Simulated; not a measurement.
# Th3Ga2 (P4/mbm): following an unstable mode

Which phase does Th3Ga2 (P4/mbm) fall into along its unstable mode, and how much energy does it gain?

Program: an electronic-structure code. Level of theory: DFT PBEsol, scalar-relativistic, plane waves, PAW. Results are calculated unless marked as measured.

## Step 1: The starting structure

Symmetry: P4/mbm, No. 127, tetragonal system. The conventional cell has a = 7.992 Å, b = 7.992 Å, c = 4.233 Å, α = 90.00°, β = 90.00°, γ = 90.00°. Th has 4 Ga at 3.19 Å nearest. Nearest to Th lie 6 Ga at 3.14 to 3.20 Å. Nearest to Ga lie 1 Ga at 2.67 Å and 8 Th at 3.14 to 3.20 Å. Farther neighbours are not listed.

## Step 2: The dispersion

The volume is held at that of the database entry; atoms and shape were relaxed in runs that are not shown. Stability and thermal properties need the whole zone. Linear response on a 2×2×4 q mesh gives force constants as far as a supercell of that size would.

File input.yaml:

```yaml
crystal:
  lattice:
    - [7.9917443991, 0.0, 0.0]
    - [0.0, 7.9917443991, 0.0]
    - [0.0, 0.0, 4.2327314278]
  atoms:
    - { symbol: Th, position: [0.0, 0.0, 0.0] }
    - { symbol: Th, position: [0.5, 0.5, 0.0] }
    - { symbol: Th, position: [0.1760402966, 0.6760402966, 0.5] }
    - { symbol: Th, position: [0.3239597034, 0.1760402966, 0.5] }
    - { symbol: Th, position: [0.8239597034, 0.3239597034, 0.5] }
    - { symbol: Th, position: [0.6760402966, 0.8239597034, 0.5] }
    - { symbol: Ga, position: [0.3817816704, 0.8817816704, 0.0] }
    - { symbol: Ga, position: [0.1182183296, 0.3817816704, 0.0] }
    - { symbol: Ga, position: [0.6182183296, 0.1182183296, 0.0] }
    - { symbol: Ga, position: [0.8817816704, 0.6182183296, 0.0] }
kpoints:
  mp_grid: { grid: [6, 6, 8] }
hamiltonian:
  xc: pbesol
scf:
  occupations: { method: methfessel_paxton, width: 0.2 }
output:
  eigenvalues: true
phonons:
  method: dfpt
  qmesh: [2, 2, 4]
  temperatures: { t_max: 400, t_step: 50 }
  qpath:
    path:
      - [[0.0, 0.0, 0.0], [0.0, 0.5, 0.0], [0.5, 0.5, 0.0], [0.0, 0.0, 0.0], [0.0, 0.0, 0.5], [0.0, 0.5, 0.5], [0.5, 0.5, 0.5], [0.0, 0.0, 0.5]]
      - [[0.0, 0.5, 0.0], [0.0, 0.5, 0.5]]
      - [[0.5, 0.5, 0.0], [0.5, 0.5, 0.5]]
    npoints: 10
```

Command:

```console
> dft run input.yaml --threads 6 --pin off --max-ram 40960MiB --backend cuda --events-out ev --progress --plain --runs-dir out
```

Numbers of over 12 decimals in the logs are rounded to 6 here.

Log:

```text
Warning: phonons: the dynamical matrix that this run interpolates holds no multipole term above the dipole-dipole one, and a site of this crystal is no centre of inversion, so its interpolated transverse optical and acoustic branches and sound speeds can stay off near Gamma, and the density of states and the thermodynamics with them. What a run solves at a wave vector of phonons.qpoints, Gamma apart, where the deck admits one, is free of this, and under fd what a larger phonons.supercell samples
Engine: dft, x86_64-unknown-linux-gnu
Pseudopotentials: kind: paw
Pseudopotential: Th, paw, valence charge 12, recommended cutoff 420 eV (normal), Th.paw
Pseudopotential: Ga, paw, valence charge 13, recommended cutoff 420 eV (normal), Ga.paw
Functional definition: PBEsol
  exchange = pbesol_x
  correlation = pbesol_c
device memory: the entry about to start is reckoned to put 11.3 GiB on a device that reports 60.7 GiB free
GPU FFT provider: cuFFT
GPU libraries: cuBLAS 13.8.2, cuFFT 12.4.0, cuSOLVER 12.3.4
Crystal: 10 atoms, lattice volume = 270.336 Å³
Basis set: ecut = 420 eV, 5295 PW (Γ), exchange–correlation on 108×108×60 points (8 copies of the dense FFT grid, shifted against one another)
Bands: 75, of which v1, the nominal top of the filled ones, is band 62 counted from 1 (61 counted from 0)
Symmetry: 16 space group operations
k-points: 50 of 288
Non-local potential: Th, projectors of the file, l = 0: 3, l = 1: 2, l = 2: 2, l = 3: 3
Non-local potential: Ga, projectors of the file, l = 0: 2, l = 1: 2, l = 2: 3, l = 3: 1
PAW form: soft (Blöchl's): semilocal exchange-correlation on the pseudo side does not see the compensation charge
PAW frozen core: Th, regenerated for the run's functional, and the local potential with it (the file was generated under x = pbe(κ = 0.804, μ = 0.219515), c = pbe(β = 0.066725))
PAW frozen core: Ga, regenerated for the run's functional, and the local potential with it (the file was generated under x = pbe(κ = 0.804, μ = 0.219515), c = pbe(β = 0.066725))
PAW one-centre angular grid: Th, 590 points (default); XC on 64 Gauss nodes
PAW one-centre angular grid: Ga, 590 points (default); XC on 64 Gauss nodes
Initial density: superposition of atomic densities (neutral atoms: chi_scale 0, normalization atom), corrected by the library's trained network
Initial wavefunctions: pseudopotential atomic-orbital guess
GPU buffer pool allocated for 87480 grid points (all kernels)
GPU transforms: local potential and band sums: pruned to the plane-wave sphere, on 54×54×30
Functional: x = pbesol(κ = 0.804, μ = 0.123457), c = pbesol(β = 0.046)
SCF iter   1: F=—  HF=-93313.485453 eV  |F-HF|=—  |Δ(HF+E_count)|=         —  Δρ=3.43e-3  dr2=1.73e-2  ethr=1.77e-3  ⟨swp⟩=4.9  Hψ=15701  notcnv=0
preconditioner: auto → Kerker (q_TF=auto, 2.396 Å⁻¹)  [metal: Δε(μ)=0.006 eV  Ē_g=12.311 eV  σ=0.200 eV  W_gap=0.03  n_scr=70 (ndim 8)  ℏωp=23.9 eV  f_vac=0.000  D(μ)=15.24/eV (n_scr^D=140)]
SCF iter   2: F=—  HF=-93313.485506 eV  |F-HF|=—  |Δ(HF+E_count)|=   5.29e-5  S|Δr|=    0.00e0  Δρ=1.86e-3  dr2=5.63e-3  ethr=1.40e-5  ⟨swp⟩=2.0  Hψ=7395  notcnv=0
SCF iter   3: F=—  HF=-93313.485982 eV  |F-HF|=—  |Δ(HF+E_count)|=   4.76e-4  S|Δr|=    0.00e0  Δρ=7.99e-4  dr2=1.29e-3  ethr=4.54e-6  ⟨swp⟩=2.0  Hψ=4807  notcnv=0
SCF iter   4: F=—  HF=-93313.485277 eV  |F-HF|=—  |Δ(HF+E_count)|=   7.04e-4  S|Δr|=    0.00e0  Δρ=1.43e-4  dr2=4.51e-5  ethr=1.04e-6  ⟨swp⟩=2.0  Hψ=5630  notcnv=0
SCF iter   5: F=—  HF=-93313.485651 eV  |F-HF|=—  |Δ(HF+E_count)|=   3.73e-4  S|Δr|=    0.00e0  Δρ=2.30e-5  dr2=1.71e-6  ethr=3.64e-8  ⟨swp⟩=3.0  Hψ=7591  notcnv=0
SCF iter   6: F=—  HF=-93313.485649 eV  |F-HF|=—  |Δ(HF+E_count)|=   1.84e-6  S|Δr|=    0.00e0  Δρ=7.58e-6  dr2=1.37e-7  ethr=1.38e-9  ⟨swp⟩=2.6  Hψ=5358  notcnv=0
SCF iter   7: F=—  HF=-93313.485649 eV  |F-HF|=—  |Δ(HF+E_count)|=   1.31e-8  S|Δr|=    0.00e0  Δρ=1.68e-6  dr2=8.45e-9  ethr=1.11e-10  ⟨swp⟩=2.2  Hψ=6484  notcnv=0
SCF iter   8: F=—  HF=-93313.485649 eV  |F-HF|=—  |Δ(HF+E_count)|=  7.28e-11  S|Δr|=    0.00e0  Δρ=3.07e-7  dr2=4.73e-10  ethr=6.82e-12  ⟨swp⟩=3.0  Hψ=7339  notcnv=0
SCF iter   9: F=—  HF=-93313.485649 eV  |F-HF|=—  |Δ(HF+E_count)|=    0.00e0  S|Δr|=    0.00e0  Δρ=7.37e-8  dr2=1.34e-11  ethr=1.00e-12  ⟨swp⟩=2.6  Hψ=5947  notcnv=0
SCF iter  10: F=-93313.485649 eV  HF=-93313.485649 eV  |F-HF|=1.46e-11  |Δ(HF+E_count)|=    0.00e0  S|Δr|=    0.00e0  Δρ=1.87e-8  dr2=8.85e-13  ethr=1.00e-12  ⟨swp⟩=11.4  Hψ=26845  notcnv=0
SCF 1 converged in 10 iterations: F = -93313.485649 eV  dr2 = 8.85e-13
  greatest PAW one-centre occupation: 0.994 electrons in one spin orbital (limit 2), on the Ga atom at site 6 (counted from 0), in its partial waves of l = 2
device memory: the entry about to start is reckoned to put 11.3 GiB on a device that reports 78.2 GiB free
GPU FFT provider: cuFFT
GPU libraries: cuBLAS 13.8.2, cuFFT 12.4.0, cuSOLVER 12.3.4
Initial density: read from a saved state, or passed on in memory by an earlier SCF of this step, an earlier step, the calling program or the single point that the run made first
GPU buffer pool allocated for 87480 grid points (all kernels)
GPU transforms: local potential and band sums: pruned to the plane-wave sphere, on 54×54×30
iter 1 solved again at ethr=4.61e-8 eV; its pass at ethr=3.10e-3 eV (dr2=5.71e-5 eV) is discarded
SCF iter   1: F=—  HF=-93313.485649 eV  |F-HF|=—  |Δ(HF+E_count)|=         —  Δρ=1.54e-7  dr2=5.80e-11  ethr=4.61e-8  ⟨swp⟩=7.7  Hψ=33508  notcnv=0
eigensolver tolerance schedule: the retry pair's looser diagonalisation over-reported the residual by 985272.48 of it (diagonalisation noise at an unbounded share of the residual, at the tolerance the schedule requests for it); recorded, not acted on — ethr = c·dr2/N_el stays at c = 1.0e-1
preconditioner: auto → Kerker (q_TF=auto, 2.396 Å⁻¹)  [metal: Δε(μ)=0.004 eV  Ē_g=12.337 eV  σ=0.200 eV  W_gap=0.02  n_scr=70 (ndim 8)  ℏωp=23.9 eV  f_vac=0.000  D(μ)=15.27/eV (n_scr^D=140)]
SCF iter   2: F=—  HF=-93313.485649 eV  |F-HF|=—  |Δ(HF+E_count)|=   1.39e-8  S|Δr|=    0.00e0  Δρ=6.63e-8  dr2=1.05e-11  ethr=1.00e-12  ⟨swp⟩=3.9  Hψ=21667  notcnv=0
SCF iter   3: F=-93313.485649 eV  HF=-93313.485649 eV  |F-HF|=4.37e-11  |Δ(HF+E_count)|=  4.37e-11  S|Δr|=    0.00e0  Δρ=4.63e-8  dr2=4.76e-12  ethr=1.00e-12  ⟨swp⟩=2.1  Hψ=5937  notcnv=0
SCF 2 converged in 3 iterations: F = -93313.485649 eV  dr2 = 4.76e-12
  greatest PAW one-centre occupation: 0.994 electrons in one spin orbital (limit 2), on the Ga atom at site 7 (counted from 0), in its partial waves of l = 2
[...]
DFPT response loops at q = (0, -0.5, 0.25) (fractional): mixed as the last ones told, above
device memory: the entry about to start is reckoned to put 15.2 GiB (of the 18.5 GiB reckoned in all, the device holds 3.3 GiB already) on a device that reports 25.3 GiB free
DFPT response loops at q = (0, -0.5, -0.5) (fractional): mixed as the last ones told, above
device memory: the entry about to start is reckoned to put 14.6 GiB (of the 17.9 GiB reckoned in all, the device holds 3.3 GiB already) on a device that reports 25.3 GiB free
DFPT response loops at q = (-0.5, -0.5, 0) (fractional): mixed as the last ones told, above
device memory: the entry about to start is reckoned to put 15.1 GiB (of the 18.4 GiB reckoned in all, the device holds 3.3 GiB already) on a device that reports 26.6 GiB free
DFPT response loops at q = (-0.5, -0.5, 0.25) (fractional): mixed as the last ones told, above
device memory: the entry about to start is reckoned to put 14.6 GiB (of the 17.9 GiB reckoned in all, the device holds 3.3 GiB already) on a device that reports 25.4 GiB free
DFPT response loops at q = (-0.5, -0.5, -0.5) (fractional): mixed as the last ones told, above
SCF converged after 10 iterations
Stability not checked: this state was not tested for a lower state beside it, because cold or Methfessel-Paxton smearing, or corrected tetrahedra, fill the levels in a way that the test cannot read (fill_not_monotonic; see scf.lower_state_search)
Free energy (F): -93313.485649 eV
Harris-Foulkes:  -93313.485649 eV  (|F-HF|=1.46e-11)
Internal energy: -93313.463939 eV  (E = F + TS)
E sigma→0 (E₀):  -93313.480221 eV
Entropy (-TS):   -0.021710 eV (-2.171 meV/atom)
Fermi energy:    13.503281 eV
--- Per-component energies (eV) ---
  E_band       = -62.687329
  E_kinetic    = 1808.034589
  E_local      = -10056.760104  (includes V_loc(G=0)·N_el)
  E_nonlocal   = 2639.288010
  E_hartree    = 4374.953103
  E_xc         = -2594.034156
  E_vxc        = -1304.332255  (∫ρ·V_xc dr)
  E_paw        = -79020.942698  (= ΣΔE_a)
  E_vpaw       = -1898.823298  (= ΣTr[D̂ρ^β])
  E_aug_tail   = -0.000493  (compensation charges beyond the density's cutoff)
  E_ewald      = -10468.278074
  E_core_change = 4.275883  (= ΣΔE_core)
  E_smearing   = -0.021710  (= −TS)
  E_closure    = 0.000000  (closes the sum)
  Σ components = -93313.485649   (vs F -93313.485649, Δ=0.00e0)
--- Band table (eV; the first three rows and the last of 50) ---
  k-point 0: bands = [... 58 lower, 12.7210, 12.9448, 13.0676, 13.0676, 13.5143, 13.9489, 14.1707, 14.2948, ... 9 higher]
  k-point 1: bands = [... 58 lower, 12.6969, 12.9021, 13.0634, 13.0634, 13.1110, 13.8182, 14.2656, 14.3548, ... 9 higher]
  k-point 2: bands = [... 58 lower, 12.9127, 13.0982, 13.0982, 13.3465, 13.4116, 13.5284, 14.0543, 14.0543, ... 9 higher]
  k-point 49: bands = [... 58 lower, 13.2734, 13.2734, 13.2862, 13.2862, 13.4139, 13.4139, 13.5774, 13.5774, ... 9 higher]
--- Phonons (Γ-DFPT): 6 representative perturbations + reference (Σ response iterations 36) ---
  ASR residual: 2.670e-5 → 0.000e0 eV/Å²; symmetrization residual: 7.779e-10 eV/Å²
  ASR residual per site (eV/Å²): 6.43e-6 6.43e-6 1.36e-5 1.36e-5 1.36e-5 1.36e-5 2.67e-5 2.67e-5 2.67e-5 2.67e-5
  Γ frequencies (cm⁻¹): 0.00 0.00 0.00 13.41 46.85 46.85 50.10 54.61 60.53 62.80 64.68 68.87 68.87 75.59 75.59 78.90 79.43 79.43 122.79 125.12 128.66 133.64 133.64 135.04 135.04 135.55 135.55 139.89 171.33 172.71
--- Phonons (arbitrary-q DFPT): 9 irreducible q on the 2×2×4 mesh ---
  q = [0.0000, 0.0000, 0.0000] (star 1, of the zone-centre solve; hermiticity 3.21e-10, symmetrization 5.83e-12): -0.00 -0.00 0.00 13.41 46.85 46.85 50.10 54.61 60.53 62.80 64.68 68.87 68.87 75.59 75.59 78.90 79.43 79.43 122.79 125.12 128.66 133.64 133.64 135.04 135.04 135.55 135.55 139.89 171.33 172.71
  q = [0.0000, 0.0000, 0.2500] (star 2, 6 solved perturbations in 736 linear systems a pass and spin channel, the states on 80 of 288 k-point pairs; hermiticity 1.38e-10, symmetrization 5.17e-12): -30.89 33.34 35.89 35.89 47.33 49.11 49.11 51.11 60.99 61.59 66.75 66.75 71.09 71.52 71.52 74.87 77.63 77.63 122.12 127.91 129.08 130.96 130.96 136.21 136.21 136.66 140.27 140.27 169.36 172.27
  q = [0.0000, 0.0000, -0.5000] (star 1, 6 solved perturbations in 460 linear systems a pass and spin channel, the states on 50 of 288 k-point pairs; hermiticity 1.36e-10, symmetrization 1.34e-11): -42.72 -16.09 37.50 48.79 48.79 53.28 53.28 59.91 61.78 64.94 64.94 65.94 67.71 67.71 76.45 76.45 82.93 84.91 115.01 126.13 126.13 127.29 134.06 134.63 137.57 137.57 139.47 139.47 171.44 172.69
  q = [0.0000, -0.5000, 0.0000] (star 2, 9 solved perturbations in 840 linear systems a pass and spin channel, the states on 80 of 288 k-point pairs; hermiticity 1.17e-10, symmetrization 4.74e-13): 27.05 27.05 27.62 27.62 53.66 53.66 55.61 55.61 57.60 57.60 61.79 61.79 69.29 69.29 77.64 77.64 79.06 79.06 129.17 129.17 129.99 129.99 135.72 135.72 137.11 137.11 137.28 137.28 169.16 169.16
  q = [0.0000, -0.5000, 0.2500] (star 4, 9 solved perturbations in 1344 linear systems a pass and spin channel, the states on 128 of 288 k-point pairs; hermiticity 8.98e-11, symmetrization 2.67e-13): 7.20 7.20 40.05 40.05 43.11 43.11 58.45 58.45 63.11 63.11 65.33 65.33 69.12 69.12 73.09 73.09 76.32 76.32 126.18 126.18 131.21 131.21 135.34 135.34 136.46 136.46 140.57 140.57 168.63 168.63
  q = [0.0000, -0.5000, -0.5000] (star 2, 9 solved perturbations in 840 linear systems a pass and spin channel, the states on 80 of 288 k-point pairs; hermiticity 1.18e-10, symmetrization 5.17e-13): -25.43 -25.43 50.33 50.33 53.99 53.99 57.25 57.25 58.65 58.65 63.18 63.18 65.28 65.28 74.58 74.58 77.60 77.60 124.78 124.78 130.68 130.68 137.41 137.41 137.52 137.52 139.59 139.59 168.62 168.62
  q = [-0.5000, -0.5000, 0.0000] (star 1, 6 solved perturbations in 460 linear systems a pass and spin channel, the states on 50 of 288 k-point pairs; hermiticity 1.69e-10, symmetrization 8.22e-12): 26.70 26.70 42.22 42.22 43.59 43.59 57.14 57.14 65.11 65.11 69.27 69.27 71.65 71.65 73.93 73.93 74.40 74.40 132.03 132.03 133.10 133.10 133.13 133.13 135.69 135.69 137.96 137.96 164.57 164.57
  q = [-0.5000, -0.5000, 0.2500] (star 2, 6 solved perturbations in 736 linear systems a pass and spin channel, the states on 80 of 288 k-point pairs; hermiticity 6.66e-11, symmetrization 5.12e-12): 16.51 16.51 46.44 46.44 48.19 48.19 54.45 54.45 60.26 60.26 66.05 66.05 69.15 69.15 72.01 72.01 82.97 82.97 129.76 129.76 130.12 130.12 134.86 134.86 138.71 138.71 141.08 141.08 165.63 165.63
  q = [-0.5000, -0.5000, -0.5000] (star 1, 6 solved perturbations in 460 linear systems a pass and spin channel, the states on 50 of 288 k-point pairs; hermiticity 8.26e-11, symmetrization 2.56e-12): 5.92 5.92 52.62 52.62 53.48 53.48 60.72 60.72 61.96 61.96 64.39 64.39 65.07 65.07 70.68 70.68 77.45 77.45 129.76 129.76 129.92 129.92 136.84 136.84 137.62 137.62 140.06 140.06 163.47 163.47
  sum rule: each row above includes the acoustic sum rule's correction from the zone centre's row sums; it moved no ω² by more than (0.41 cm⁻¹)²
  mesh force constants: q→R imaginary residual 4.28e-18; ASR residual 2.670e-5 → 0.000e0 eV/Å²; symmetrization residual 4.441e-15 eV/Å²
  interpolated dispersion: 93 rows × 30 modes
  density of states and harmonic sums: on the 8×8×16 q-mesh, interpolated from the force constants of a 2×2×4 supercell (no non-analytic term)
  largest difference from the sums on the solved wave vectors: F 2.56e-2 eV, S 7.53e-5 and C_V 1.15e-5 eV/K
  zero-point energy: 0.166271 eV/cell   skipped modes (ω ≤ 0): 111, of them read as no rigid motion or as one in doubt: 108 (8.164e-1 modes/cell left out, lowest -42.72 cm⁻¹)   left out of the sums: 2.73e-2 of the cell's modes: C_V's classical limit lies that fraction below 3 k_B per atom; for a crystal, a wire or a layer, F and S can be off by more, and a phonons.interpolated_qmesh denser along its periods is the remedy for the sampling
```

The job ended after 88 s (1 × NVIDIA H100 80GB HBM3 with 6 threads of AMD EPYC 7R13 (Zen 3), shared host; peak memory 8.9 GiB).

Numbers from this step:

* volume per atom: 27.03 Å³
* gap on the k-mesh: 0 eV
* sum-rule residual before enforcement: 2.67e-5 eV/Å²
* lowest frequency on the path: -42.72 cm⁻¹
* point group: 4/mmm
* highest frequency on the path or at a solved wavevector: 172.7 cm⁻¹
* highest optical mode at the zone centre (no LO-TO term): 172.7 cm⁻¹
* lowest optical zone-centre mode: 13.41 cm⁻¹
* lowest mode on the q mesh (acoustic modes at Γ apart): -42.72 cm⁻¹

Frequencies (cm⁻¹) solved at each irreducible wavevector; negative means imaginary. Frequencies by wavevector, by row:

```csv
q in reciprocal lattice units,star,mode 1,mode 2,mode 3,mode 4,mode 28,mode 29,mode 30
0 0 0,1,0,0,0,13.4,139.9,171.3,172.7
0 0 0.25,2,-30.9,33.3,35.9,35.9,140.3,169.4,172.3
0 0 -0.5,1,-42.7,-16.1,37.5,48.8,139.5,171.4,172.7
0 -0.5 0,2,27.1,27.1,27.6,27.6,137.3,169.2,169.2
0 -0.5 0.25,4,7.2,7.2,40,40,140.6,168.6,168.6
0 -0.5 -0.5,2,-25.4,-25.4,50.3,50.3,139.6,168.6,168.6
-0.5 -0.5 0,1,26.7,26.7,42.2,42.2,138,164.6,164.6
-0.5 -0.5 0.25,2,16.5,16.5,46.4,46.4,141.1,165.6,165.6
-0.5 -0.5 -0.5,1,5.9,5.9,52.6,52.6,140.1,163.5,163.5
```

Interpolated from a 2×2×4 q mesh. Phonon branches along the path, in cm⁻¹:

| point | branch 1 | branch 2 | branch 3 | branch 4 | branch 27 | branch 28 | branch 29 | branch 30 |
| --- | --- | --- | --- | --- | --- | --- | --- | --- |
| Γ | 0 | 0 | 0 | 13 | 136 | 140 | 171 | 173 |
| halfway | 14 | 20 | 20 | 32 | 136 | 139 | 170 | 171 |
| X | 27 | 27 | 28 | 28 | 137 | 137 | 169 | 169 |
| halfway | 27 | 27 | 34 | 34 | 138 | 138 | 167 | 167 |
| M | 27 | 27 | 42 | 42 | 138 | 138 | 165 | 165 |
| halfway | 22 | 23 | 25 | 44 | 137 | 138 | 168 | 169 |
| Γ | 0 | 0 | 0 | 13 | 136 | 140 | 171 | 173 |
| halfway | -31 | 33 | 36 | 36 | 140 | 140 | 169 | 172 |
| Z | -43 | -16 | 38 | 49 | 140 | 140 | 171 | 173 |
| halfway | -37 | -17 | 43 | 50 | 139 | 139 | 170 | 171 |
| R | -25 | -25 | 50 | 50 | 140 | 140 | 169 | 169 |
| halfway | -17 | -17 | 52 | 52 | 140 | 140 | 166 | 166 |
| A | 6 | 6 | 53 | 53 | 140 | 140 | 164 | 164 |
| halfway | -31 | -13 | 47 | 50 | 139 | 140 | 168 | 169 |
| Z | -43 | -16 | 38 | 49 | 140 | 140 | 171 | 173 |
| jump to X | 27 | 27 | 28 | 28 | 137 | 137 | 169 | 169 |
| halfway | 7 | 7 | 40 | 40 | 141 | 141 | 169 | 169 |
| R | -25 | -25 | 50 | 50 | 140 | 140 | 169 | 169 |
| jump to M | 27 | 27 | 42 | 42 | 138 | 138 | 165 | 165 |
| halfway | 16 | 16 | 46 | 46 | 141 | 141 | 166 | 166 |
| A | 6 | 6 | 53 | 53 | 140 | 140 | 164 | 164 |

Symmetry leaves 9 wavevectors to solve. The lowest mode among them, the acoustic zeros apart, lies at q = (0, 0, -0.5) and is imaginary, 42.7i cm⁻¹, so the energy falls along it.

(Part 1 of 3 ends here.)

[Logs are printed without paths, hosts, clocks, repeated set-up lines and the standing remarks that a program may print on its own settings, such as how far it seeks lower states.]

[Hosts, paths, dates, database ids (printed as entryN), source tags and the programs' standing remarks are cut or masked in the printed files.]
